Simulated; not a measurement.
# A AlN sheet with a substitutional B in every 14 sites: bands and core levels, part 4 of 5

What would XPS and angle-resolved spectra of a AlN sheet with a substitutional B in every 14 sites look like?

DFT, PBE, plane-wave PAW, default files, scalar-relativistic.

So far, gap on the k-mesh (eV): step 2 (the plain sheet) 2.91.

In doubt: the core-hole state may not be the lowest (step 5), which bears on core levels.

## 4. Bands, DOS and potential (continued)

Shapes are the site's partial DOS without matrix elements, which overweights lines from ligand s bands. Emission peaks, by row:

| line | energy (eV) | height (%) |
| --- | --- | --- |
| B K | -4.131 | 8.108 |
| B K | -2.781 | 7.85 |
| B K | -0.131 | 100 |
| B K, E along x | -4.131 | 12.08 |
| B K, E along x | -0.131 | 142.1 |
| B K, E along y | -4.131 | 11.92 |
| B K, E along y | -0.131 | 136.2 |
| B K, E along z | -6.381 | 2.624 |
| B K, E along z | -1.581 | 5.34 |
| B K, E along z | -0.131 | 21.75 |
| Al K-beta | -13.18 | 52.51 |
| Al K-beta | -6.281 | 22.83 |
| Al K-beta | -2.131 | 100 |
| Al K-beta, E along x | -13.18 | 77.6 |
| Al K-beta, E along x | -6.281 | 31.69 |
| Al K-beta, E along x | -2.331 | 68.93 |
| Al K-beta, E along x | -0.131 | 34.27 |
| Al K-beta, E along y | -13.18 | 77.52 |
| Al K-beta, E along y | -6.281 | 31.66 |
| Al K-beta, E along y | -2.331 | 69.22 |
| Al K-beta, E along y | -0.181 | 33.9 |
| Al K-beta, E along z | -1.881 | 170.4 |
| Al L2,3 | -13.68 | 49.96 |
| Al L2,3 | -6.281 | 35.65 |
| Al L2,3 | -4.731 | 100 |
| Al L2,3 | -0.131 | 30.28 |
| N K | -4.531 | 41.19 |
| N K | -1.981 | 100 |
| N K, E along x | -4.531 | 59.93 |
| N K, E along x | -2.131 | 100.7 |
| N K, E along y | -4.531 | 60.07 |
| N K, E along y | -2.131 | 100.2 |
| N K, E along z | -1.081 | 166.1 |

The spectra weight each projected shell by its atomic cross section (Dirac–Hartree–Slater) and angular factor, for unpolarised light with the analyser at 90° from the beam. Broadening, on top of any smearing of the DOS itself: a Gaussian of 0.3 eV and a Lorentzian of 0.1 eV plus 0.08 times the binding energy (full widths), Fermi edge at 300 K. Each atom is damped by exp[−depth/(λ cos θ)], θ = 0° from the normal, λ from the universal curve. Curves are cut 10 eV under the photon energy, above any shell that the free atom's threshold puts out of reach, or at the lower edge of the window: 11.2 eV at 21.2 eV, 16.1 eV at 60 eV, 16.1 eV at 1486.7 eV, 16.1 eV at 5414.7 eV and 16.1 eV at 5950 eV. Dipole terms alone, which is rough above 3 keV; no background, satellites or final-state effects.

Share of each shell in the spectrum's area (%), by photon energy:

| shell | 21.2 eV | 60 eV | 1486.7 eV | 5414.7 eV | 5950 eV |
| --- | --- | --- | --- | --- | --- |
| B 2s | 1.2 | 1.8 | 2.2 | 1.7 | 1.7 |
| B 2p | 5.5 | 1.8 | 0.1 | 0.0 | 0.0 |
| Al 3s | 0.6 | 2.2 | 19.9 | 30.3 | 31.0 |
| Al 3p | 0.4 | 3.3 | 4.0 | 1.6 | 1.5 |
| N 2s | 0.0 | 16.8 | 66.1 | 64.5 | 64.1 |
| N 2p | 92.4 | 74.1 | 7.8 | 1.9 | 1.7 |

The largest force component on a free atom is 0.015 eV/Å, so the atoms are at rest for these settings too.

## 5. Core levels by total-energy differences

XPS shifts tell sites apart. Each chosen atom gets a core hole in a self-consistent pass of its own.

Input file input.yaml:

```yaml
crystal:
  lattice:
    - [7.815, 2.7071954122, 0.0]
    - [-6.252, 5.4143908245, 0.0]
    - [0.0, 0.0, 14.0553476377]
  atoms:
    - { symbol: B_h, position: [0.9537742665, 0.190457472, 0.5590014519], spin: 0.3 }
    - { symbol: Al_h, position: [0.8974495423, 0.3954700741, 0.5147685723], spin: 0.3 }
    - { symbol: Al, position: [0.2165585379, 0.2446364311, 0.5239112826], spin: 0.3 }
    - { symbol: Al, position: [0.0505475609, 0.8177833357, 0.4906924391] }
    - { symbol: Al_h, position: [0.6198951344, 0.5253063944, 0.4786117808] }
    - { symbol: Al, position: [0.4815588676, 0.0929261153, 0.4880733136] }
    - { symbol: "N", position: [0.2470260683, 0.0500084786, 0.4952098752] }
    - { symbol: "N", position: [0.8104173018, 0.7608059313, 0.4852153044] }
    - { symbol: N_h, position: [0.3853146539, 0.4798579129, 0.4905422066] }
    - { symbol: "N", position: [0.6633372639, 0.333737917, 0.483205518] }
    - { symbol: "N", position: [0.0919579328, 0.6240222304, 0.4922579251] }
    - { symbol: Al, position: [0.7442672498, 0.9314697781, 0.5148068556], spin: 0.3 }
    - { symbol: Al, position: [0.3248247068, 0.6605226429, 0.4904626877] }
    - { symbol: N_h, position: [0.5168013781, 0.8959757991, 0.4888364099] }
magnetization:
  spin_polarized: true
kpoints:
  mp_grid: { grid: [6, 6, 1] }
scf:
  occupations: { method: fermi_dirac, width: 0.03 }
  n_extra_bands: 12
hamiltonian:
  xc: pbe
  pseudopotentials: { kind: paw }
output:
  forces: true
  write_potential: true
  volumetric_format: []
  core_levels:
    shells: { Al_h: "2p", B_h: "1s", N_h: "1s" }
    counted_from: conduction_bottom
efield:
  axis: 3
  dipole_correction: true
```

Command:

```console
$ dft run input.yaml --threads 8 --pin off --max-ram 12288MiB --backend cpu --events-out ev --progress --plain --runs-dir out
```

Numbers of over 12 decimals in the logs are rounded to 6 here.

Output:

```text
[...]
Crystal: 14 atoms, lattice volume = 832.623 Å³
Basis set: ecut = 420 eV, 16337 PW (Γ), exchange–correlation on 120×120×192 points (8 copies of the dense FFT grid, shifted against one another)
Bands: 39, of which v1, the nominal top of the filled ones, is band 27 counted from 1 (26 counted from 0)
Symmetry: 1 space group operations
k-points: 20 of 36 (time reversal used)
[...]
Starting moments: Σ|m| = 1.2 μB on 4 of 14 sites
[...]
SCF iter   1: F=—  HF=-6254.520001 eV  |F-HF|=—  |Δ(HF+E_count)|=         —  Δρ=4.32e-2 (↑4.24e-2 ↓4.32e-2)  dr2=8.52e1  dr2_m=4.13e-2  M=0.000 μB ∫|m|=0.109 μB  β_m=0.30  ethr=3.10e-3  p=-0.000 e·Å  D=-3.92e-8 V/Å  ΔV_dip=0.00 eV  dr2_dipole=6.36e-2  V_vac-E_F(+/−)=8.52/8.52 eV  ⟨swp⟩=8.5  Hψ=8478  notcnv=0  defer=15
[...]
SCF iter  24: F=-6228.702649 eV  HF=-6228.702649 eV  |F-HF|=5.09e-11  |Δ(HF+E_count)|=  2.96e-10  Δρ=6.87e-8 (↑6.87e-8 ↓6.29e-8)  dr2=4.89e-12  dr2_m=3.14e-11  M=0.000 μB ∫|m|=0.000 μB  ethr=1.00e-12  p=0.078 e·Å  D=1.70e-2 V/Å  ΔV_dip=-0.24 eV  dr2_dipole=1.61e-15  V_vac-E_F(+/−)=4.23/4.47 eV  ⟨swp⟩=4.5  Hψ=7309  notcnv=0
SCF 1 converged in 24 iterations: F = -6228.702649 eV  dr2 = 4.89e-12
[...]
Following the negative reading down, search 1: the free energy F (with its fill's electron-count term) along its direction. At the converged state itself: F - F(close) = +0.000e0 eV
  point 1 (+, 4.0e-4 eV away): F - F(close) = -4.940e-4 eV
  point 2 (+, 1.6e-3 eV away): F - F(close) = -1.936e-3 eV
  point 3 (+, 6.4e-3 eV away): F - F(close) = -7.148e-3 eV
  point 4 (+, 2.6e-2 eV away): F - F(close) = -2.107e-2 eV
  point 5 (+, 1.0e-1 eV away): F - F(close) = -2.643e-2 eV
  point 6 (+, 4.1e-1 eV away): F - F(close) = +7.350e-2 eV
  point 7 (-, 6.4e-3 eV away): F - F(close) = -7.142e-3 eV
  point 8 (-, 2.6e-2 eV away): F - F(close) = -2.107e-2 eV
  point 9 (-, 1.0e-1 eV away): F - F(close) = -2.639e-2 eV
  point 10 (-, 4.1e-1 eV away): F - F(close) = +7.352e-2 eV
[...]
SCF iter  16: F=-6228.737160 eV  HF=-6228.737160 eV  |F-HF|=1.91e-10  |Δ(HF+E_count)|=   6.41e-9  Δρ=1.09e-7 (↑1.09e-7 ↓9.62e-8)  dr2=9.21e-11  dr2_m=5.76e-11  M=0.000 μB ∫|m|=0.927 μB  ethr=1.00e-12  p=0.060 e·Å  D=1.31e-2 V/Å  ΔV_dip=-0.18 eV  dr2_dipole=1.16e-13  V_vac-E_F(+/−)=4.25/4.43 eV  ⟨swp⟩=5.0  Hψ=9280  notcnv=0
SCF 2 converged in 16 iterations: F = -6228.737160 eV  dr2 = 9.21e-11
[...]
The result is that of the SCF that stage 1 started: 0.035 eV lower in free energy than the state whose close was followed first; 24 iterations were spent on what was left
[...]
── core hole 1/5: 1s of B_h 0 ──
── 1s of B_h 0: 184.694 eV over the cell without the hole, in 12 iterations ──
── core hole 2/5: 2p of Al_h 1 ──
── 2p of Al_h 1: 71.844 eV over the cell without the hole, in 16 iterations ──
── core hole 3/5: 2p of Al_h 4 ──
── 2p of Al_h 4: 72.573 eV over the cell without the hole, in 17 iterations ──
── core hole 4/5: 1s of N_h 8 ──
── 1s of N_h 8: 394.868 eV over the cell without the hole, in 16 iterations ──
── core hole 5/5: 1s of N_h 13 ──
── 1s of N_h 13: 394.828 eV over the cell without the hole, in 17 iterations ──
SCF converged after 16 iterations
Magnetization: 0.0000 μB (27.0000 up, 27.0000 down)
Absolute magnetization: 0.9404 μB (∫|ρ↑−ρ↓|, with the PAW one-centre terms)
[...]
Per-site moments (μB) at R_I (Å): [(0.000773438, 0.844747), (-0.00404244, 0.739973), (0.000202633, 0.740546), (-0.000603123, 0.739341), (7.192611933035579e-5, 0.738390), (0.000367495, 0.739065), (0.00168274, 0.739065), (0.00252763, 0.739756), (-0.00485193, 0.738390), (0.0028038, 0.739378), (0.000619402, 0.740165), (0.00408298, 0.738638), (0.000212538, 0.740165), (-0.00172863, 0.738638)]
Free energy (F): -6228.737160 eV
[...]
Internal energy: -6228.737160 eV  (E = F + TS)
E sigma→0 (E₀):  -6228.737160 eV
Entropy (-TS):   -0.000001 eV (-0.000 meV/atom)
Fermi energy:    -2.127145 eV
Dipole field:    D = 0.013093 V/Å  (p = 0.060247 e·Å, saw-weighted, corrected)
Work function:   Φ+ = 4.2455 eV   Φ− = 4.4295 eV
[...]
--- Forces (eV/Å), atoms counted from 1 ---
  atom   1  B_h     -0.00830685    -0.00616198     0.01093312
  atom   2  Al_h     0.00804481     0.00566730    -0.00551116
  atom   3  Al      -0.00386924    -0.00303391    -0.01488601
  atom   4  Al       0.00230563    -0.00554455    -0.00152732
  atom   5  Al_h     0.00477069     0.00021099    -0.00002495
  atom   6  Al      -0.00118461     0.00167356     0.00040495
  atom   7  N       -0.00774074     0.01009397     0.00568105
  atom   8  N       -0.00692921     0.00340572     0.00235167
  atom   9  N_h      0.00108754    -0.00936299     0.00496220
  atom  10  N        0.00805599    -0.00416429     0.00327377
  atom  11  N       -0.00226765    -0.00267227     0.00011601
  atom  12  Al       0.00945942     0.00585175    -0.00645610
  atom  13  Al      -0.00932778    -0.00813273     0.00258474
  atom  14  N_h      0.00590102     0.01217066    -0.00189569
  max |Σ_I F_I| component: 6.27e-6 eV/Å
--- Band table (eV; the first three rows and the last of 40) ---
  k-point 0 ↑: bands = [... 23 lower, -3.6826, -3.6592, -2.5962, -2.5462, -1.7452, 0.0280, 1.8657, 1.9580, ... 8 higher]
  k-point 1 ↑: bands = [... 23 lower, -3.5740, -3.5133, -2.6661, -2.5493, -1.7203, 0.1810, 1.7910, 1.8987, ... 8 higher]
  k-point 2 ↑: bands = [... 23 lower, -3.4310, -3.3479, -2.7816, -2.5500, -1.6677, 0.5430, 1.4315, 1.8669, ... 8 higher]
  k-point 19 ↓: bands = [... 23 lower, -3.3819, -3.2842, -2.8119, -2.5821, -1.6257, 0.9292, 1.0673, 1.8002, ... 8 higher]
--- Core levels from the conduction bottom, as differences alone (as output.core_levels.counted_from types it; a hole's nearest image at 8.3 Å) ---
  atom         alike  shell      binding/eV   shift/eV difference/eV images/eV   SCF
  B_h 0            1     1s               –     +0.000       184.694         –    12
  Al_h 1           1     2p               –     +0.000        71.844         –    16
  Al_h 4           1     2p               –     +0.729        72.573         –    17
  N_h 8            1     1s               –     +0.000       394.868         –    16
  N_h 13           1     1s               –     -0.040       394.828         –    17
  the dataset of B_h with a 1s hole: scattering error 0.000 eV (0.000 eV in the local channel); free atom: scalar-relativistic, large and small components
  the dataset of Al_h with a 2p hole: scattering error 0.001 eV (0.004 eV in the local channel); free atom: scalar-relativistic, large and small components
  the two lines of Al_h's 2p: 2p1/2 +0.276 eV and 2p3/2 -0.138 eV off its levels, 1 : 2 in strength
  the dataset of N_h with a 1s hole: scattering error 0.002 eV (0.002 eV in the local channel); free atom: scalar-relativistic, large and small components
  B_h 0 1s: stability_check_not_made
  Al_h 1 2p: stability_check_not_made
  Al_h 4 2p: stability_check_not_made
  N_h 8 1s: stability_check_not_made
  N_h 13 1s: stability_check_not_made
```

Wall time 12 min (8 threads of Arm Neoverse N1, shared host); peak memory 2.8 GiB; 1.5 h of CPU time.

Levels are total-energy differences with one electron taken from the core. The electron stays in the lowest empty state, so these are excitation energies, not binding energies. The hole's nearest image is 8.3 Å away.

| atom | region | shell | level (eV) | shift (eV) | potential at nucleus, shift (V) | j lines (eV) | doubts |
| --- | --- | --- | --- | --- | --- | --- | --- |
| B1 | centre | 1s | 184.69 | - | +0.00 | - | stability check not made |
| Al2 | centre | 2p | 71.84 | -0.73 | -0.08 | 72.12 / 71.71 | stability check not made |
| Al5 | far | 2p | 72.57 | +0.00 | +0.00 | 72.85 / 72.43 | stability check not made |
| N9 | next shell | 1s | 394.87 | +0.04 | +0.04 | - | stability check not made |
| N14 | next shell | 1s | 394.83 | +0.00 | +0.00 | - | stability check not made |

Levels of p, d and f shells are means over their two j lines, weighted by degeneracy; the splitting comes from the atom's own solve. Shifts count from the last listed atom of each element. With the electron kept in the cell, its attraction to the hole differs by site and enters these shifts. A higher potential at the nucleus binds core electrons more tightly, so that column is a rough initial-state shift.

The intensity has structure finer than the step of the table below, so its rows give means over 0.2 eV, whole bins alone (the curve runs from 70.2 to 74.3 eV). Peaks (eV: height): 71.71: 97.4, 72.42: 100, 72.84: 49.1.

The Al 2p lines of the listed atoms alone (other atoms of the cell aren't counted), as Gaussians 0.3 eV wide, no depth weighting. Intensity against Al 2p level; means over each step:

| Al 2p level (eV) | intensity (%) |
| --- | --- |
| 71.0 | 1.7e-4 |
| 71.2 | 0.116 |
| 71.4 | 8.25 |
| 71.6 | 66.6 |
| 71.8 | 73.7 |
| 72.0 | 41.2 |
| 72.2 | 59.7 |
| 72.4 | 91.7 |
| 72.6 | 53.7 |
| 72.8 | 44.3 |
| 73.0 | 24.9 |
| 73.2 | 1.90 |
| 73.4 | 0.0164 |
| 73.6 | 0 |

The N 1s lines of the listed atoms alone (other atoms of the cell aren't counted), as Gaussians 0.5 eV wide, no depth weighting. The intensity by N 1s level; read off at these points:

| N 1s level (eV) | intensity (%) |
| --- | --- |
| 393.90 | 0.00510 |
| 394.00 | 0.0369 |
| 394.10 | 0.213 |
| 394.20 | 0.991 |
| 394.30 | 3.69 |
| 394.40 | 11.0 |
| 394.50 | 26.4 |
| 394.60 | 50.8 |
| 394.70 | 78.6 |
| 394.80 | 97.5 |
| 394.85 | 100 |
| 394.90 | 97.1 |
| 395.00 | 77.6 |
| 395.10 | 49.8 |
| 395.20 | 25.7 |
| 395.30 | 10.6 |
| 395.40 | 3.52 |
| 395.50 | 0.939 |
| 395.60 | 0.201 |
| 395.70 | 0.0345 |
| 395.80 | 0.00475 |

The cell carries a net spin moment of 0.00 μB and an absolute one of 0.94 μB, so the moments cancel.

(Continued in part 5 of 5.)

[Logs are printed without paths, hosts, clocks, repeated set-up lines and the standing remarks that a program may print on its own settings, such as how far it seeks lower states.]

[Hosts, paths, dates, database ids (printed as entryN), source tags and the programs' standing remarks are cut or masked in the printed files.]

[Maps of the electrostatic potential energy from the program leave out the sawtooth potential of an applied field or a dipole correction, so their vacuum need not be flat; work functions include it.]
